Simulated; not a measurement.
# Calculated records

```json
{"subject": "The honeycomb GaN bilayer (AB) under a gate", "lattice_ang": [[3.2115, 0.0, 0.0], [-1.6058, 2.7813, 0.0], [0.0, 0.0, 36.2826]], "atoms": [["N", 0.6667, 0.3333, 0.4575], ["Ga", 0.3333, 0.6667, 0.4579], ["N", 1.0, 1.0, 0.5425], ["Ga", 0.6667, 0.3333, 0.5415]], "method": "plane-wave DFT, PBE-D3(BJ), built-in PAW (and 2 further levels or steps)", "program": "unnamed code", "settings_of_one_run": "cutoff 420 eV, 90×90×1 k-mesh, Fermi-Dirac occupations, smearing width 0.02585 eV, 2 layers, stack honeycomb GaN bilayer (AB), gates one, above, added electrons 0, PAW set soft 2, distance from the layer to a gate 5 Å", "cost": "15 runs, 45 min in all on 4 threads of Arm Neoverse V1, shared host (the runs of this entry)", "notes": "The program’s warnings: xc potential rough in thin density. Spin-orbit coupling is left out.", "results": {"gap_with_uncharged_gates": "1.69 eV", "gate_voltage_at_10x1e13_holes_per_cm2": "-7.87 V", "gate_voltage_at_10x1e13_electrons_per_cm2": "+8.01 V", "total_capacitance_near_8x1e13_holes_per_cm2": "2.26 µF/cm²"}}
```

[Logs are printed without paths, hosts, clocks, repeated set-up lines and the standing remarks that a program may print on its own settings, such as how far it seeks lower states.]

[Hosts, paths, dates, database ids (printed as entryN), source tags and the programs' standing remarks are cut or masked in the printed files.]

[Maps of the electrostatic potential energy from the program leave out the sawtooth potential of an applied field or a dipole correction, so their vacuum need not be flat; planar profiles and work functions include it.]
